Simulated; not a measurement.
# Mg on Re(0001): change of the work function, part 2 of 5

Wanted: Δφ(θ) for Mg/Re(0001), starting from the fcc site.

Plane-wave DFT, PBE, built-in PAW (the session's first sound run).

So far, work function, upper face (eV): step 2 (the clean slab) 4.98.

### 3. The covered slab, k-mesh 4×4×1, coverage 0.111 ML

System of this step: Mg/Re(0001). The cell holds 37 atoms: 36 Re and 1 Mg. Cell: a = 8.280 Å, b = 8.280 Å, c = 27.286 Å, α = 90.0°, β = 90.0°, γ = 60.0°. Vacuum lies along c.

The clean slab as it ended is repeated in the plane and the adsorbate is set on one face; the cell's size fixes the coverage, and the k-mesh shrinks with it to keep the sampling density about even. Adsorbate and upper layers relax, since the dipole depends on the height.

Input file input.yaml:

```yaml
crystal:
  lattice:
    - [8.2799999999, 0.0, 0.0]
    - [4.14, 7.1706903433, 0.0]
    - [0.0, 0.0, 27.2864324394]
  atoms:
    - { symbol: Re, position: [0.2222222222, 0.2222222222, 0.3298342508] }
    - { symbol: Re, position: [0.0, 0.0, 0.4115122058] }
    - { symbol: Re, position: [0.2222222222, 0.2222222222, 0.4966888383] }
    - { symbol: Re, position: [0.0, 0.0, 0.574170025] }
    - { symbol: Re, position: [0.2222222222, 0.5555555556, 0.3298342508] }
    - { symbol: Re, position: [0.0, 0.3333333333, 0.4115122058] }
    - { symbol: Re, position: [0.2222222222, 0.5555555556, 0.4966888383] }
    - { symbol: Re, position: [0.0, 0.3333333333, 0.574170025] }
    - { symbol: Re, position: [0.2222222222, 0.8888888889, 0.3298342508] }
    - { symbol: Re, position: [0.0, 0.6666666667, 0.4115122058] }
    - { symbol: Re, position: [0.2222222222, 0.8888888889, 0.4966888383] }
    - { symbol: Re, position: [0.0, 0.6666666667, 0.574170025] }
    - { symbol: Re, position: [0.5555555556, 0.2222222222, 0.3298342508] }
    - { symbol: Re, position: [0.3333333333, 0.0, 0.4115122058] }
    - { symbol: Re, position: [0.5555555556, 0.2222222222, 0.4966888383] }
    - { symbol: Re, position: [0.3333333333, 0.0, 0.574170025] }
    - { symbol: Re, position: [0.5555555556, 0.5555555556, 0.3298342508] }
    - { symbol: Re, position: [0.3333333333, 0.3333333333, 0.4115122058] }
    - { symbol: Re, position: [0.5555555556, 0.5555555556, 0.4966888383] }
    - { symbol: Re, position: [0.3333333333, 0.3333333333, 0.574170025] }
    - { symbol: Re, position: [0.5555555556, 0.8888888889, 0.3298342508] }
    - { symbol: Re, position: [0.3333333333, 0.6666666667, 0.4115122058] }
    - { symbol: Re, position: [0.5555555556, 0.8888888889, 0.4966888383] }
    - { symbol: Re, position: [0.3333333333, 0.6666666667, 0.574170025] }
    - { symbol: Re, position: [0.8888888889, 0.2222222222, 0.3298342508] }
    - { symbol: Re, position: [0.6666666667, 0.0, 0.4115122058] }
    - { symbol: Re, position: [0.8888888889, 0.2222222222, 0.4966888383] }
    - { symbol: Re, position: [0.6666666667, 0.0, 0.574170025] }
    - { symbol: Re, position: [0.8888888889, 0.5555555556, 0.3298342508] }
    - { symbol: Re, position: [0.6666666667, 0.3333333333, 0.4115122058] }
    - { symbol: Re, position: [0.8888888889, 0.5555555556, 0.4966888383] }
    - { symbol: Re, position: [0.6666666667, 0.3333333333, 0.574170025] }
    - { symbol: Re, position: [0.8888888889, 0.8888888889, 0.3298342508] }
    - { symbol: Re, position: [0.6666666667, 0.6666666667, 0.4115122058] }
    - { symbol: Re, position: [0.8888888889, 0.8888888889, 0.4966888383] }
    - { symbol: Re, position: [0.6666666667, 0.6666666667, 0.574170025] }
    - { symbol: Mg, position: [0.1111111111, 0.1111111111, 0.6701657492] }
kpoints:
  mp_grid: { grid: [4, 4, 1] }
hamiltonian:
  xc: pbe
scf:
  occupations: { method: fermi_dirac, width: 0.1 }
  convergence: { dr2_threshold: 1.0e-08 }
efield:
  axis: 3
  dipole_correction: true
  ramp_position: 0.97
  ramp_width: 0.06
relax:
  f_tol: 0.02
  max_steps: 60
  constraints:
    - { sites: [0, 1, 4, 5, 8, 9, 12, 13, 16, 17, 20, 21, 24, 25, 28, 29, 32, 33] }
output:
  bader: true
  write_potential: true
  write_density: true
  volumetric_format: npy
```

Run with:

```console
$ dft run input.yaml --threads 4 --pin off --max-ram 12288MiB --backend cpu --events-out ev --progress --plain --runs-dir out
```

Numbers of over 12 decimals in the logs are rounded to 6 here.

What it wrote:

```text
[...]
Crystal: 37 atoms, lattice volume = 1620.086 Å³
Basis set: ecut = 420 eV, 31669 PW (Γ), exchange–correlation on 120×120×384 points (8 copies of the dense FFT grid, shifted against one another)
Bands: 330, of which v1, the nominal top of the filled ones, is band 275 counted from 1 (274 counted from 0)
Symmetry: 6 space group operations
[...]
k-points: 4 of 16 (time reversal used)
[...]
SCF iter   1: F=—  HF=-393155.453603 eV  |F-HF|=—  |Δ(HF+E_count)|=         —  Δρ=6.72e-3  dr2=3.54e0  ethr=1.77e-3  p=0.504 e·Å  D=5.62e-2 V/Å  ΔV_dip=-1.53 eV  dr2_dipole=9.57e-1  V_vac-E_F(+/−)=3.59/5.12 eV  ⟨swp⟩=9.0  Hψ=5991  notcnv=0
[...]
SCF iter  11: F=-393155.337556 eV  HF=-393155.337556 eV  |F-HF|=1.57e-9  |Δ(HF+E_count)|=   1.05e-8  Δρ=2.26e-7  dr2=2.28e-9  ethr=1.82e-12  p=0.517 e·Å  D=5.78e-2 V/Å  ΔV_dip=-1.58 eV  dr2_dipole=6.49e-11  V_vac-E_F(+/−)=3.53/5.10 eV  ⟨swp⟩=9.8  Hψ=8370  notcnv=0
SCF 1 converged in 11 iterations: F = -393155.337556 eV  dr2 = 2.28e-9
[...]
relax step   1: F+E_penalty+E_count = -393155.33755568 eV  Δ(F+E_penalty+E_count) = +0.000e0 eV  max|allowed force component| = 1.091e0 eV/Å  Δτ_max = 0.0000 Å  (11 SCF iters, accepted)
[...]
SCF iter   9: F=-393155.530243 eV  HF=-393155.530243 eV  |F-HF|=2.49e-8  |Δ(HF+E_count)|=   5.65e-8  Δρ=4.08e-7  dr2=4.63e-9  ethr=1.82e-12  p=0.518 e·Å  D=5.79e-2 V/Å  ΔV_dip=-1.58 eV  dr2_dipole=3.28e-11  V_vac-E_F(+/−)=3.52/5.10 eV  ⟨swp⟩=11.0  Hψ=9453  notcnv=0
SCF 2 converged in 9 iterations: F = -393155.530243 eV  dr2 = 4.63e-9
relax step   2: F+E_penalty+E_count = -393155.53024300 eV  Δ(F+E_penalty+E_count) = -1.927e-1 eV  max|allowed force component| = 7.030e-1 eV/Å  Δτ_max = 0.1947 Å  (9 SCF iters, accepted)
SCF iter   1: F=—  HF=-393155.603360 eV  |F-HF|=—  |Δ(HF+E_count)|=         —  Δρ=2.31e-3  dr2=4.46e-1  ethr=2.18e-4  p=0.518 e·Å  D=5.79e-2 V/Å  ΔV_dip=-1.58 eV  dr2_dipole=4.12e-2  V_vac-E_F(+/−)=3.52/5.10 eV  ⟨swp⟩=6.5  Hψ=4694  notcnv=0  defer=9
[...]
SCF iter   9: F=-393155.573917 eV  HF=-393155.573916 eV  |F-HF|=4.40e-8  |Δ(HF+E_count)|=   1.78e-7  Δρ=5.60e-7  dr2=9.83e-9  ethr=1.82e-12  p=0.499 e·Å  D=5.57e-2 V/Å  ΔV_dip=-1.52 eV  dr2_dipole=5.20e-11  V_vac-E_F(+/−)=3.58/5.10 eV  ⟨swp⟩=11.2  Hψ=9699  notcnv=0
SCF 3 converged in 9 iterations: F = -393155.573917 eV  dr2 = 9.83e-9
relax step   3: F+E_penalty+E_count = -393155.57391651 eV  Δ(F+E_penalty+E_count) = -4.367e-2 eV  max|allowed force component| = 3.948e-1 eV/Å  Δτ_max = 0.1962 Å  (9 SCF iters, accepted)
[...]
relax step   4: F+E_penalty+E_count = -393155.59178602 eV  Δ(F+E_penalty+E_count) = -1.787e-2 eV  max|allowed force component| = 7.820e-2 eV/Å  Δτ_max = 0.0498 Å  (10 SCF iters, accepted)
SCF iter   1: F=—  HF=-393155.590230 eV  |F-HF|=—  |Δ(HF+E_count)|=         —  Δρ=3.47e-4  dr2=1.26e-2  ethr=2.33e-5  p=0.507 e·Å  D=5.66e-2 V/Å  ΔV_dip=-1.55 eV  dr2_dipole=1.37e-3  V_vac-E_F(+/−)=3.55/5.10 eV  ⟨swp⟩=2.0  Hψ=2147  notcnv=0  defer=6
[...]
SCF iter   8: F=-393155.592809 eV  HF=-393155.592809 eV  |F-HF|=2.62e-9  |Δ(HF+E_count)|=   2.09e-8  Δρ=1.37e-7  dr2=8.41e-10  ethr=1.82e-12  p=0.505 e·Å  D=5.64e-2 V/Å  ΔV_dip=-1.54 eV  dr2_dipole=5.19e-11  V_vac-E_F(+/−)=3.56/5.10 eV  ⟨swp⟩=9.8  Hψ=8129  notcnv=0
SCF 5 converged in 8 iterations: F = -393155.592809 eV  dr2 = 8.41e-10
relax step   5: F+E_penalty+E_count = -393155.59280854 eV  Δ(F+E_penalty+E_count) = -1.023e-3 eV  max|allowed force component| = 8.960e-3 eV/Å  Δτ_max = 0.0116 Å  (8 SCF iters, accepted)
NSCF: frozen V_eff on 4 k-points
[...]
WARN: The output density's exchange-correlation potential varies sharply where the density is thin. Do not read a vacuum level from v_tot or v_xc, or from such a field of the output density. On a cell that repeats whose density bears no net charge and no dipole along the vacuum's axis use v_es (v_loc + v_h of the components); under efield.dipole_correction with no amplitude use v_es + v_field, which holds any externa [...]
SCF converged after 8 iterations
Free energy (F): -393155.592809 eV
[...]
Internal energy: -393154.730876 eV  (E = F + TS)
E sigma→0 (E₀):  -393155.161842 eV
Entropy (-TS):   -0.861933 eV (-23.295 meV/atom)
Fermi energy:    5.141216 eV
Dipole field:    D = 0.056433 V/Å  (p = 0.505253 e·Å, saw-weighted, corrected)
Work function:   Φ+ = 3.5572 eV   Φ− = 5.0970 eV
[...]
--- Forces (eV/Å), atoms counted from 1 ---
  atom   1  Re     0.01193258     0.00688928     1.28250483
  atom   2  Re    -0.00653119    -0.00377079    -1.25314499
  atom   3  Re     0.00136571     0.00078849     0.00458442
  atom   4  Re    -0.00073760    -0.00042585    -0.00452922
  atom   5  Re     0.00150881    -0.00087111     1.25887319
  atom   6  Re     0.00000000     0.00754157    -1.25314499
  atom   7  Re     0.00014636    -0.00008450    -0.00057502
  atom   8  Re     0.00000000     0.00085170    -0.00452922
  atom   9  Re    -0.00000000    -0.01377856     1.28250483
  atom  10  Re     0.01268319    -0.00732264    -1.28700872
  atom  11  Re    -0.00000000    -0.00157698     0.00458442
  atom  12  Re     0.00167036    -0.00096438    -0.00226890
  atom  13  Re     0.00000000     0.00174223     1.25887319
  atom  14  Re     0.00653119    -0.00377079    -1.25314499
  atom  15  Re     0.00000000     0.00016900    -0.00057502
  atom  16  Re     0.00073760    -0.00042585    -0.00452922
  atom  17  Re    -0.00150881    -0.00087111     1.25887319
  atom  18  Re    -0.01505353    -0.00869116    -1.27050237
  atom  19  Re    -0.00014636    -0.00008450    -0.00057502
  atom  20  Re     0.00079450     0.00045871     0.00083262
  atom  21  Re    -0.01891358     0.01091976     1.26677985
  atom  22  Re     0.00000000     0.01738232    -1.27050237
  atom  23  Re     0.00090832    -0.00052442     0.00146972
  atom  24  Re    -0.00000000    -0.00091741     0.00083262
  atom  25  Re    -0.01193258     0.00688928     1.28250483
  atom  26  Re     0.00000000     0.01464528    -1.28700872
  atom  27  Re    -0.00136571     0.00078849     0.00458442
  atom  28  Re     0.00000000     0.00192877    -0.00226890
  atom  29  Re    -0.00000000    -0.02183952     1.26677985
  atom  30  Re     0.01505353    -0.00869116    -1.27050237
  atom  31  Re     0.00000000     0.00104884     0.00146972
  atom  32  Re    -0.00079450     0.00045871     0.00083262
  atom  33  Re     0.01891358     0.01091976     1.26677985
  atom  34  Re    -0.01268319    -0.00732264    -1.28700872
  atom  35  Re    -0.00090832    -0.00052442     0.00146972
  atom  36  Re    -0.00167036    -0.00096438    -0.00226890
  atom  37  Mg    -0.00000000    -0.00000000     0.00895997
  max |Σ_I F_I| component: 6.18e-6 eV/Å
--- Band table (eV) ---
  k-point 0: bands = [... 271 lower, 4.9431, 4.9431, 4.9548, 4.9817, 4.9964, 5.3280, 5.9386, 5.9511, ... 51 higher]
  k-point 1: bands = [... 271 lower, 4.9163, 4.9375, 4.9615, 4.9785, 5.2815, 5.3726, 5.5942, 5.6128, ... 51 higher]
  k-point 2: bands = [... 271 lower, 4.7584, 4.7606, 4.8045, 4.8406, 4.8408, 5.0431, 5.0641, 5.2174, ... 51 higher]
  k-point 3: bands = [... 271 lower, 4.9157, 4.9368, 4.9795, 5.2053, 5.2567, 5.3344, 5.4026, 5.4137, ... 51 higher]
--- Relaxed structure (5 steps of the walk, 5 accepted, 0 SCFs on fresh bases) ---
  F+E_penalty+E_count = -393155.59280854 eV   max|allowed force component| = 8.960e-3 eV/Å
  atoms:
    - { symbol: Re, position: [0.222222, 0.222222, 0.3298342508] }
    - { symbol: Re, position: [1.1111101403313757e-11, 1.1111101403313757e-11, 0.4115122058] }
    - { symbol: Re, position: [0.222253, 0.222253, 0.497144] }
    - { symbol: Re, position: [-0.00253279, -0.00253279, 0.574656] }
    - { symbol: Re, position: [0.222222, 0.555556, 0.3298342508] }
    - { symbol: Re, position: [1.1111112030448567e-11, 0.333333, 0.4115122058] }
    - { symbol: Re, position: [0.222983, 0.555175, 0.496741] }
    - { symbol: Re, position: [-0.00253279, 0.338399, 0.574656] }
    - { symbol: Re, position: [0.222222, 0.888889, 0.3298342508] }
    - { symbol: Re, position: [-2.222211303859467e-11, 0.666667, 0.4115122058] }
    - { symbol: Re, position: [0.222253, 0.888827, 0.497144] }
    - { symbol: Re, position: [0.000183586, 0.666575, 0.574057] }
    - { symbol: Re, position: [0.555556, 0.222222, 0.3298342508] }
    - { symbol: Re, position: [0.333333, 1.1111101403313757e-11, 0.4115122058] }
    - { symbol: Re, position: [0.555175, 0.222983, 0.496741] }
    - { symbol: Re, position: [0.338399, -0.00253279, 0.574656] }
    - { symbol: Re, position: [0.555556, 0.555556, 0.3298342508] }
    - { symbol: Re, position: [0.333333, 0.333333, 0.4115122058] }
    - { symbol: Re, position: [0.555175, 0.555175, 0.496741] }
    - { symbol: Re, position: [0.332674, 0.332674, 0.574038] }
    - { symbol: Re, position: [0.555556, 0.888889, 0.3298342508] }
    - { symbol: Re, position: [0.333333, 0.666667, 0.4115122058] }
    - { symbol: Re, position: [0.555990, 0.888672, 0.496318] }
    - { symbol: Re, position: [0.332674, 0.667984, 0.574038] }
    - { symbol: Re, position: [0.888889, 0.222222, 0.3298342508] }
    - { symbol: Re, position: [0.666667, -2.2222234688031943e-11, 0.4115122058] }
    - { symbol: Re, position: [0.888827, 0.222253, 0.497144] }
    - { symbol: Re, position: [0.666575, 0.000183586, 0.574057] }
    - { symbol: Re, position: [0.888889, 0.555556, 0.3298342508] }
    - { symbol: Re, position: [0.666667, 0.333333, 0.4115122058] }
    - { symbol: Re, position: [0.888672, 0.555990, 0.496318] }
    - { symbol: Re, position: [0.667984, 0.332674, 0.574038] }
    - { symbol: Re, position: [0.888889, 0.888889, 0.3298342508] }
    - { symbol: Re, position: [0.666667, 0.666667, 0.4115122058] }
    - { symbol: Re, position: [0.888672, 0.888672, 0.496318] }
    - { symbol: Re, position: [0.666575, 0.666575, 0.574057] }
    - { symbol: Mg, position: [0.111111, 0.111111, 0.657240] }
--- Bader charges: 37 sites ---
  site symbol  charge [e]  shift [e]
     0     Re     -0.0697     0.0001
     1     Re      0.0596     0.0001
     2     Re      0.0731     0.0002
     3     Re     -0.3930     0.0004
     4     Re     -0.0692     0.0001
     5     Re      0.0596     0.0001
     6     Re      0.0877     0.0002
     7     Re     -0.3929     0.0004
     8     Re     -0.0698     0.0001
     9     Re      0.0579     0.0001
    10     Re      0.0731     0.0002
    11     Re     -0.0799     0.0002
    12     Re     -0.0692     0.0001
    13     Re      0.0596     0.0001
    14     Re      0.0877     0.0002
    15     Re     -0.3930     0.0004
    16     Re     -0.0691     0.0001
    17     Re      0.0597     0.0001
    18     Re      0.0877     0.0002
    19     Re     -0.0839     0.0002
    20     Re     -0.0687     0.0001
    21     Re      0.0596     0.0001
    22     Re      0.0797     0.0002
    23     Re     -0.0839     0.0002
    24     Re     -0.0697     0.0001
    25     Re      0.0579     0.0001
    26     Re      0.0731     0.0002
    27     Re     -0.0799     0.0002
    28     Re     -0.0687     0.0001
    29     Re      0.0596     0.0001
    30     Re      0.0797     0.0002
    31     Re     -0.0839     0.0002
    32     Re     -0.0687     0.0001
    33     Re      0.0579     0.0001
    34     Re      0.0797     0.0002
    35     Re     -0.0799     0.0002
    36     Mg      1.0401     0.0004
  estimated error of the sums over rays = 6.4e-4 e
```

Run time: 11 min. Hardware: 4 threads of Arm Neoverse V2, shared host; peak memory 8.8 GiB.

The steps of the relaxation:

| step | energy less that of the first step (eV) | largest force component (eV/Å) |
| --- | --- | --- |
| 1 | 0.0000 | 1.0908 |
| 2 | -0.1927 | 0.7030 |
| 3 | -0.2364 | 0.3948 |
| 4 | -0.2542 | 0.0782 |
| 5 | -0.2553 | 0.0090 |

The run keeps the 6 symmetry operations that it works with, so distortions that break them were not tested.

The atoms that moved most (Å):

| atom | dx | dy | dz | length |
| --- | --- | --- | --- | --- |
| Mg37 | 0.000 | 0.000 | -0.353 | 0.353 |
| Re4 | -0.031 | -0.018 | 0.013 | 0.039 |
| Re16 | 0.031 | -0.018 | 0.013 | 0.039 |
| Re8 | 0.000 | 0.036 | 0.013 | 0.039 |
| Re27 | 0.000 | 0.000 | 0.012 | 0.012 |
| Re11 | 0.000 | 0.000 | 0.012 | 0.012 |
| Re3 | 0.000 | 0.000 | 0.012 | 0.012 |
| Re23 | 0.003 | -0.002 | -0.010 | 0.011 |

The relaxed structure:

```
Re Mg
1.0
     8.28000    0.00000    0.00000
     4.14000    7.17069    0.00000
     0.00000    0.00000   27.28643
Re Mg
36 1
Direct
  0.22222 0.22222 0.32983
  0.00000 0.00000 0.41151
  0.22225 0.22225 0.49714
  0.99747 0.99747 0.57466
  0.22222 0.55556 0.32983
  0.00000 0.33333 0.41151
  0.22298 0.55518 0.49674
  0.99747 0.33840 0.57466
  0.22222 0.88889 0.32983
  0.00000 0.66667 0.41151
  0.22225 0.88883 0.49714
  0.00018 0.66657 0.57406
  0.55556 0.22222 0.32983
  0.33333 0.00000 0.41151
  0.55518 0.22298 0.49674
  0.33840 0.99747 0.57466
  0.55556 0.55556 0.32983
  0.33333 0.33333 0.41151
  0.55518 0.55518 0.49674
  0.33267 0.33267 0.57404
  0.55556 0.88889 0.32983
  0.33333 0.66667 0.41151
  0.55599 0.88867 0.49632
  0.33267 0.66798 0.57404
  0.88889 0.22222 0.32983
  0.66667 0.00000 0.41151
  0.88883 0.22225 0.49714
  0.66657 0.00018 0.57406
  0.88889 0.55556 0.32983
  0.66667 0.33333 0.41151
  0.88867 0.55599 0.49632
  0.66798 0.33267 0.57404
  0.88889 0.88889 0.32983
  0.66667 0.66667 0.41151
  0.88867 0.88867 0.49632
  0.66657 0.66657 0.57406
  0.11111 0.11111 0.65724
```

Numbers from this step:

* energy at zero smearing: -393155.1618 eV
* work function, upper face: 3.557 eV
* work function, lower face: 5.097 eV
* dipole along the normal: 0.5053 e·Å
* step between the vacuum levels: -1.540 eV

Running mean over 2.2287 Å of the planar mean; the ramp of the sawtooth is left out. Electron's electrostatic potential energy less the Fermi level against z:

| z (Å) | electron's electrostatic potential energy less the Fermi level (eV) |
| --- | --- |
| 4 | 5.10 |
| 5 | 5.09 |
| 6 | 4.98 |
| 7 | 3.60 |
| 8 | -6.11 |
| 9 | -13.0 |
| 10 | -13.3 |
| 11 | -13.4 |
| 12 | -12.5 |
| 13 | -12.8 |
| 14 | -14.1 |
| 15 | -14.4 |
| 16 | -12.4 |
| 17 | -2.98 |
| 18 | 2.40 |
| 19 | 2.97 |
| 20 | 3.47 |
| 21 | 3.55 |
| 22 | 3.56 |
| 23 | 3.56 |
| 24 | 3.56 |

The relaxation took 5 steps and lowered the energy by 0.26 eV; the largest force on the free atoms ends at 0.0090 eV/Å.

The covered face has 3.56 eV, -1.42 eV against the clean one; the bare back face has moved by -0.03 eV, a measure of how thin the slab is.

(Part 2 of 5 ends here.)

[Logs are printed without paths, hosts, clocks, repeated set-up lines and the standing remarks that a program may print on its own settings, such as how far it seeks lower states.]

[Hosts, paths, dates, database ids (printed as entryN), source tags and the programs' standing remarks are cut or masked in the printed files.]

[Maps of the electrostatic potential energy from the program leave out the sawtooth potential of an applied field or a dipole correction, so their vacuum need not be flat; planar profiles and work functions include it.]
